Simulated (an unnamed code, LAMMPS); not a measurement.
# Liquid dimethyl carbonate at 300 K (180 atoms): cheaper and dearer calculations compared, part 2 of 4

One fixed geometry of liquid dimethyl carbonate at 300 K (180 atoms) is solved on a ladder of settings. A setting counts as converged where the r.m.s. difference of forces stays under 1 % of the r.m.s. force.

unnamed code; Kohn-Sham DFT, PBE+D4, PAW (set soft_2), plane waves.

The cell: 45 C, 45 O and 90 H. The network of contacts between molecules at the start is that of the classical potential that made the cell. Only the Γ point is sampled, in a cell whose shortest periodic width is 13 Å.

So far. Step 4 (Norm-conserving potentials (1240 eV)): Forces differ from the reference by 18 meV/Å r.m.s., 2.1 % of their size; the pressure by -0.044 GPa. It took 77 s and 13 cycles; the reference's time can't be set against it, since the two runs asked for unlike analyses.

## Step 5: Charge -1 (smearing 0.025 eV, spin polarised)

One electron is added with the atoms held, which probes the frontier levels; spin is allowed. Besides, the occupations change to fermi-dirac smearing of 0.025 eV.

This step: Kohn-Sham DFT, PBE+D4, PAW (set soft_2), plane waves (unnamed code).

File input.yaml:

```yaml
crystal:
  lattice:
    - [12.78752, 0.0, 0.0]
    - [0.0, 12.78752, 0.0]
    - [0.0, 0.0, 12.78752]
  atoms:
    [... the 180 atom lines of step 3 ...]
total_charge: -1
kpoints:
  mp_grid: { grid: [1, 1, 1] }
hamiltonian:
  xc: pbe
  dispersion: d4
scf:
  occupations: { method: fermi_dirac, width: 0.025 }
  lower_state_search: "off"
output:
  forces: true
  stress: true
  populations: true
  dos:
    method: { smearing: { sigma: 0.08 } }
    de: 0.1
    projected: { site_lists: { C: [C], H: [H], O: [O] } }
  eigenvalues: true
  write_density: true
  write_potential: true
  volumetric_format: npy
magnetization:
  spin_polarized: true
```

On the command line:

```
$ dft run input.yaml --threads 8 --pin off --max-ram 15872MiB --backend cpu --events-out ev --progress --plain --runs-dir out
```

Numbers of over 12 decimals in the logs are rounded to 6 here.

Log:

```text
[...]
Crystal: 180 atoms, lattice volume = 2091.024 Å³
Basis set: ecut = 420 eV, 40747 PW (Γ), exchange–correlation on 180×180×180 points (8 copies of the dense FFT grid, shifted against one another)
Bands: 451, of which v1, the nominal top of the filled ones, is band 271 counted from 1 (270 counted from 0)
Symmetry: 1 space group operations
[...]
k-points: 1
[...]
SCF iter   1: F=—  HF=-38335.017423 eV  |F-HF|=—  |Δ(HF+E_count)|=         —  Δρ=5.65e-2 (↑5.65e-2 ↓5.65e-2)  dr2=2.78e2  dr2_m=0.00e0  M=0.000 μB ∫|m|=0.000 μB  β_m=0.30  ethr=3.10e-3  ⟨swp⟩=6.0  Hψ=1981  notcnv=0  defer=21
[...]
spin=Collinear: Resta preconditioning applied to the charge; magnetization (m = ρ↑ − ρ↓) channel mixes plain (no charge-response kernel on spin).
SCF iter   2: F=—  HF=-38273.746058 eV  |F-HF|=—  |Δ(HF+E_count)|=    6.13e1  Δρ=3.49e-2 (↑3.49e-2 ↓3.49e-2)  dr2=9.07e1  dr2_m=0.00e0  M=0.000 μB ∫|m|=0.000 μB  β_m=0.48  ethr=3.10e-3  ⟨swp⟩=3.0  Hψ=778  notcnv=0  defer=171
SCF iter   3: F=—  HF=-38243.134363 eV  |F-HF|=—  |Δ(HF+E_count)|=    3.06e1  Δρ=1.09e-2 (↑1.09e-2 ↓1.09e-2)  dr2=8.41e0  dr2_m=0.00e0  M=0.000 μB ∫|m|=0.000 μB  β_m=0.52  ethr=3.10e-3  ⟨swp⟩=3.0  Hψ=770  notcnv=0  defer=166
[...]
SCF iter  15: F=—  HF=-38240.798115 eV  |F-HF|=—  |Δ(HF+E_count)|=   3.69e-7  Δρ=1.11e-6 (↑1.11e-6 ↓1.11e-6)  dr2=1.05e-7  dr2_m=0.00e0  M=0.000 μB ∫|m|=0.000 μB  β_m=0.63  ethr=1.85e-11  ⟨swp⟩=21.0  Hψ=4234  notcnv=0
SCF iter  16: F=-38240.798115 eV  HF=-38240.798115 eV  |F-HF|=1.18e-8  |Δ(HF+E_count)|=   4.60e-8  Δρ=3.56e-7 (↑3.56e-7 ↓3.56e-7)  dr2=1.30e-8  dr2_m=0.00e0  M=0.000 μB ∫|m|=0.000 μB  ethr=1.85e-11  ⟨swp⟩=9.0  Hψ=2583  notcnv=0
SCF 1 converged in 16 iterations: F = -38240.798115 eV  dr2 = 1.30e-8
[...]
SCF converged after 16 iterations
Magnetization: 0.0000 μB (270.5000 up, 270.5000 down)
Absolute magnetization: 0.0000 μB (∫|ρ↑−ρ↓|)
[...]
Per-site moments (μB) at R_I (Å): [(0.0, 0.445203), (0.0, 0.567571), (0.0, 0.497283), (0.0, 0.497283), (0.0, 0.552673), (0.0, 0.450489), (0.0, 0.459101), (0.0, 0.445203), [...]
Free energy (F): -38240.798115 eV
[...]
Internal energy: -38240.762939 eV  (E = F + TS)
E sigma→0 (E₀):  -38240.780527 eV
Entropy (-TS):   -0.035176 eV (-0.195 meV/atom)
Fermi energy:    3.485061 eV
[...]
Σ components = -38240.798115   (vs F -38240.798115, Δ=0.00e0)
--- Forces (eV/Å), atoms counted from 1 ---
  atom   1  C      1.10872840     0.14120189    -0.94579654
  atom   2  O     -1.13448311     0.37205676     1.15474402
  atom   3  C      0.50852136    -0.02469033     0.28960314
  atom   4  O      0.31336159     0.28067142    -0.25320434
[...]
atom 180  H     -0.01707888    -0.27650404    -0.03770798
  max |Σ_I F_I| component: 5.73e-5 eV/Å
--- Stress (GPa, compression-positive) ---
       -0.194984      -0.820566      -0.020380
       -0.820566       0.718676      -0.174510
       -0.020380      -0.174510       0.133382
  P = ⅓ Tr σ = 0.2190 GPa (2.190 kbar)
--- Band table (eV) ---
[...]
--- Löwdin populations: 180 sites ---
  site symbol       q [e]    m [muB]
     0      C      4.2240     0.0000
     1      O      6.2862     0.0000
     2      C      3.2981     0.0000
[...]
179      H      0.7943     0.0000
  spilling = 0.014213 (of n_electrons = 541.000000)
```

Wall time 31 s (8 threads of Intel Xeon Platinum 8488C (Sapphire Rapids), shared host); peak memory 4.6 GiB; 3.4 min of CPU time.

The program notes that spin was on with no starting moments.

Keys that differ from the reference: magnetization.spin_polarized = true, scf.lower_state_search = "off", scf.occupations.width = 0.025 and total_charge = -1.

Forces differ from the reference by 51 meV/Å r.m.s., 6.1 % of their size. It took 31 s and 16 cycles; the reference's time can't be set against it, since the two runs asked for unlike analyses. The charged cell sits on a uniform background, and 2 levels, counted over both spins, are partly filled, with a moment of 0.00 μB; smearing, self-interaction or a start without moments can each leave the charge so.

The run gave:

| Property | Result |
| --- | --- |
| free energy | -38240.7981 eV |
| free energy per atom | -212.4489 eV/atom |
| SCF cycles | 16 |
| pressure | 0.219 GPa |
| r.m.s. force component | 0.8386 eV/Å |
| longest force | 3.977 eV/Å |
| Fermi energy | 3.485 eV |
| levels partly filled by over 2 per cent | 2 |
| spilling of the projection | 0.01421 |

Length of the force by element and coordination:

```tsv
element	coordination	atoms	mean length of the force (eV/Å)	spread	least	most
C	all	45	1.87	0.721	0.519	3.98
C	3	15	1.75	0.638	0.586	3.00
C	4	30	1.92	0.753	0.519	3.98
H	all	90	0.919	0.469	0.202	2.13
O	all	45	1.31	0.773	0.283	3.42
O	1	15	1.15	0.715	0.372	2.90
O	2	30	1.39	0.789	0.283	3.42
```

Löwdin charges by element and coordination (they lack the spilled electrons, 0.043 e an atom on average):

```tsv
element	coordination	atoms	mean charge (e)	spread	least	most
C	all	45	0.0774	0.436	-0.253	0.712
C	3	15	0.694	0.0109	0.669	0.712
C	4	30	-0.231	0.0128	-0.253	-0.202
H	all	90	0.197	0.0142	0.165	0.228
O	all	45	-0.323	0.0798	-0.460	-0.247
O	1	15	-0.434	0.0162	-0.460	-0.414
O	2	30	-0.268	0.0141	-0.306	-0.247
```

Density of states as counts of states in windows of 1 eV (from the Fermi level), total and the larger projections:

```tsv
from (eV)	to (eV)	total up	total down	O p	C p	H s	C s
-18	-17	15.0	15.0	10.8	1.8	5.0	11.7
-17	-16	2.4	2.4	0.7	0.3	1.4	2.0
-16	-15	12.6	12.6	3.9	1.6	7.5	10.5
-15	-14	0.0	0.0	0.0	0.0	0.0	0.0
-14	-13	11.1	11.1	5.6	5.5	4.4	3.7
-13	-12	18.7	18.7	15.4	13.0	4.0	1.7
-12	-11	18.0	18.0	17.2	13.1	2.8	0.3
-11	-10	20.3	20.3	18.0	12.3	5.1	0.5
-10	-9	36.8	36.8	28.7	28.4	12.4	0.6
-9	-8	16.2	16.2	8.2	16.3	7.2	0.0
-8	-7	27.6	27.6	21.3	16.9	12.7	0.2
-7	-6	21.5	21.5	34.3	3.4	4.6	0.1
-6	-5	24.8	24.8	42.3	3.0	3.5	0.1
-5	-1	0.0	0.0	0.0	0.0	0.0	0.0
-1	0	0.7	0.7	0.1	0.2	0.5	0.3
0	1	20.2	20.2	10.7	15.8	5.0	2.5
1	2	16.2	16.2	2.8	7.6	7.2	3.4
2	3	21.2	21.2	2.4	10.0	9.4	3.4
3	4	26.3	26.3	2.7	11.3	11.8	3.3
4	5	25.2	25.2	3.1	10.1	10.5	3.6
```

The curve was stored every 0.10 eV, coarse against its broadening of 0.08 eV, so these counts are rough.

Between -26 and -18 eV lie 60 more states.

The stored curve holds about 511 of the 541 electrons; the rest, give or take the few that broadening carries across the Fermi level, lie in deeper levels below its range.

The levels nearest the highest filled one (over half full), pooled over k-points and spins:

```tsv
level less the highest filled one (eV)	occupation
-0.134	1
-0.134	1
-0.0665	1
-0.0665	1
0	1
0	1
5.39	0.499
5.39	0.499
5.56	0.001
5.56	0.001
5.59	0
5.59	0
```

Electrostatic potential energy in the ac plane at fractional y = 0.002, with atoms of O and C and H within 0.2 Å of it. With pseudopotentials it is smooth inside the atoms' cores, unlike the true potential.

Values in eV, 13 rows by 16 columns, each cell a mean:
```
-27  -6   5   5   4   0  -2   1   3   1  -3  -1   3   5   3  -3
 -5   4   5   5   4 -16 -33  -1   4  -4 -29  -4   3   4  -2 -19
  3   4   5   5   3 -15  -1   4   5  -2 -29 -35 -10   4   3   1
  4   5   3  -1   5   4   4   5   5   4  -2 -26  -8   4   5   4
  5   5 -11 -36   1   4   5   4   0   2   4   3   2  -5   4   5
  5   4  -5 -40 -12   3   4   1 -21  -4   4   5   4   1   4   5
  5   5   0 -27  -3   4   3  -8 -42 -23 -10   5   5   5   5   5
  4   5   5   1   5   4   4   3  -2 -27 -23   4   5   5   5   4
-12   3   5   5   4   4   5  -3 -29 -43 -21   0   5   5   4   1
-15   4   5   5   4   4   5   0 -16  -5  -7  -5   4   4  -4 -37
-30  -2   5   5   4   4   4   5   5   2 -14  -8   4   5   0 -21
-34  -3   5   5   4   3   3   4   4   3   0   0   5  -2 -10 -23
-25   0   5   5   4   4   4   4   4   3   3   3   4 -16 -31 -35
```
Columns run along a (12.8 Å; values clipped at the 3rd and 97th percentile), rows up along c (12.8 Å). Atoms in or near the plane, at fractional coordinates: O at (0.64, 0.84), C at (0.72, 0.77), C at (0.60, 0.34), O at (0.62, 0.44), C at (0.53, 0.50), H at (0.54, 0.59), C at (0.22, 0.55), C at (0.96, 0.24), O at (0.03, 0.14), C at (0.97, 0.06), O at (0.87, 0.05), H at (0.02, 0.31), H at (0.34, 0.81).

Valence density in the ac plane at fractional y = 0.002, with atoms of O and C and H within 0.2 Å of it. It is the smooth field of the valence electrons, not physical close to the nuclei.

Ten steps, logarithmic in the rise over the least value, from '0' (0.0 e/Å³) to '9' (6.5 e/Å³), each cell a mean:
```
898520000012223221012333343211233335
666310000023456642112344443200012345
542100000024567652102467642100013566
432000000025676531012699864211013566
221000000024654211002578876532111233
100000000012221000001235677653100000
000012343210000000000012456542100000
000025887420000000000001223222210000
000126898521000000122100001124431000
000024677531000012465310000123321000
000013577631000124676421000001100000
000013677631001346776543210000000000
000013577531001346667898520000000000
000002455421000123346898620000000000
000000122110000012345776420000000000
432000000000000136887766442100000113
663100000011000247998666664200012345
653100000011000135775445664200024667
653100000000000012222234553100024666
887410000000110000012346664200012356
998520000001111000001245664211233347
775310000000110000000112332113677667
653200000000000000000000111125899877
776420000000000000001111222114687666
```
Columns run along a (12.8 Å), rows up along c (12.8 Å). Atoms in or near the plane, at fractional coordinates: O at (0.64, 0.84), C at (0.72, 0.77), C at (0.60, 0.34), O at (0.62, 0.44), C at (0.53, 0.50), H at (0.54, 0.59), C at (0.22, 0.55), C at (0.96, 0.24), O at (0.03, 0.14), C at (0.97, 0.06), O at (0.87, 0.05), H at (0.02, 0.31), H at (0.34, 0.81).

## Step 6: Cutoff 200 eV

The basis is cut, and this run measures the price in accuracy. It goes from 420 to 200 eV.

input.yaml, the sections that differ from step 5:

```yaml
scf:
  occupations: { method: fermi_dirac, width: 0.05 }
output:
  forces: true
  stress: true
  populations: intrinsic
  dos:
    method: { smearing: { sigma: 0.1 } }
    de: 0.1
    projected: { site_lists: { C: [C], H: [H], O: [O] } }
  eigenvalues: true
basis:
  ecutwfc: "200 eV"
# crystal, kpoints, hamiltonian: as in step 5
# total_charge: removed
# magnetization: removed
```

Log:

```text
Warning: basis.ecutwfc = 200 eV is below the records' recommended 420 eV, and the density's cutoff is lower with it unless basis.ecutrho_ratio is high enough to keep the records' density cutoff: compare with a run at a higher cutoff
[...]
Crystal: 180 atoms, lattice volume = 2091.024 Å³
Basis set: ecut = 200 eV, 13397 PW (Γ), exchange–correlation on 120×120×120 points (8 copies of the dense FFT grid, shifted against one another)
Bands: 450, of which v1, the nominal top of the filled ones, is band 270 counted from 1 (269 counted from 0)
Symmetry: 1 space group operations
[...]
k-points: 1
[...]
SCF iter   1: F=—  HF=-37872.031467 eV  |F-HF|=—  |Δ(HF+E_count)|=         —  Δρ=9.21e-2  dr2=6.54e1  ethr=1.77e-3  ⟨swp⟩=5.0  Hψ=1799  notcnv=0  defer=142
[...]
SCF iter  11: F=-37848.314041 eV  HF=-37848.314041 eV  |F-HF|=3.92e-9  |Δ(HF+E_count)|=   5.72e-8  Δρ=6.88e-7  dr2=8.26e-9  ethr=1.85e-11  ⟨swp⟩=3.0  Hψ=990  notcnv=0
SCF 1 converged in 11 iterations: F = -37848.314041 eV  dr2 = 8.26e-9
[...]
SCF converged after 11 iterations
Free energy (F): -37848.314041 eV
[...]
Internal energy: -37848.314041 eV  (E = F + TS)
E sigma→0 (E₀):  -37848.314041 eV
Fermi energy:    0.848261 eV
[...]
--- Forces (eV/Å), atoms counted from 1 ---
  atom   1  C      2.13467751     0.45343352    -2.08512828
  atom   2  O     -1.78628396    -0.32083628     2.16335415
  atom   3  C      0.15795318     3.08171285    -1.07885755
  atom   4  O      0.25142477    -2.32371776     1.16494027
  atom   5  O      2.32075367    -2.12013208    -0.92988464
  atom   6  C     -2.41648326     1.47228280     1.75686451
  atom   7  H     -0.49812664     0.24936239     0.41010333
  atom   8  H     -0.06729156    -0.14028616    -0.74818353
  atom   9  H     -0.02573897    -0.42512471     0.32822669
  atom  10  H      0.16547927    -0.68924143     0.77740977
  atom  11  H      0.17690635     0.67574045    -1.14274035
  atom  12  H     -0.32425505     0.14923456    -0.41726962
  atom  13  C      0.34704218    -2.08849123     2.07670290
  atom  14  O     -0.24784999     1.60345860    -1.70387454
[...]
atom 179  H      0.27490863    -0.71347543    -0.01069453
  atom 180  H     -0.00440131    -0.24199607     0.04220980
  max |Σ_I F_I| component: 1.27e-3 eV/Å
--- Stress (GPa, compression-positive) ---
        0.089121      -1.254944      -0.463477
       -1.254944       1.509870       0.164236
       -0.463477       0.164235       1.011511
  P = ⅓ Tr σ = 0.8702 GPa (8.702 kbar)
--- Band table (eV) ---
[...]
--- intrinsic populations: 180 sites ---
  site symbol       q [e]
     0      C      4.2758
     1      O      6.3824
     2      C      3.2899
[...]
179      H      0.8056
  spilling = -0.000000 (of n_electrons = 540.000000)
```

It took 10 s on 8 threads; peak memory 1.3 GiB.

The program notes that the cutoff lies under the one recommended for these potentials.

Forces differ from the reference by 922 meV/Å r.m.s., 109 % of their size, far over a tolerance of 1 %; the energy by +2199 meV/atom, the pressure by +0.71 GPa and the gap by -0.11 eV. The setting is coarser than the default on purpose.

[end of part 2 of 4]

[Logs are printed without paths, hosts, clocks, repeated set-up lines and the standing remarks that a program may print on its own settings, such as how far it seeks lower states.]

[Hosts, paths, dates, database ids (printed as entryN), source tags and the programs' standing remarks are cut or masked in the printed files.]
